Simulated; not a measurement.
3-layer In2Se2 (AB) in a perpendicular field. The cell holds 12 atoms: 6 Se and 6 In. Cell: a = 4.033 Å, b = 4.033 Å, c = 40.005 Å, α = 90.0°, β = 90.0°, γ = 120.0°. Regions: layer 1: In2Se2, 4 atoms (2 Se and 2 In); layer 2: In2Se2, 4 atoms (2 Se and 2 In); layer 3: In2Se2, 4 atoms (2 Se and 2 In). Vacuum lies along c. The calculation used plane-wave DFT, PBE-D3(BJ), built-in PAW (and 1 further level or step), with cutoff 420 eV, 12×12×1 k-mesh, smearing width 0.02585 eV, 3 layers, stack 3-layer In2Se2 (AB), PAW set soft 2 in one of its runs. The gap without field is 0.795 eV and the ionisation energy, upper face is 5.48 eV. The electron affinity, upper face is 4.69 eV and the equivalent conductor thickness, atoms held is 22.1 Å. It took 12 runs, 31 min in all on 4 threads of Arm Neoverse V1, shared host (the runs of this entry). The induced dipole equals that of a perfect conductor 22.06 Å thick, while the outer atoms lie 22.01 Å apart; an out-of-plane ε follows only once a thickness t is chosen, by 1 − 1/ε = 22.06 Å / t. The gap goes from 0.79 eV to 0.59 eV at -0.4 V/Å. The program's warnings: xc potential rough in thin density. Semilocal functionals give gaps that are too small, and excitons are not included. Spin-orbit coupling is left out, which matters for the bands of elements this heavy.

[Hosts, paths, dates, database ids (printed as entryN), source tags and the programs' standing remarks are cut or masked in the printed files.]

[Maps of the electrostatic potential energy from the program leave out the sawtooth potential of an applied field or a dipole correction, so their vacuum need not be flat; planar profiles and work functions include it.]
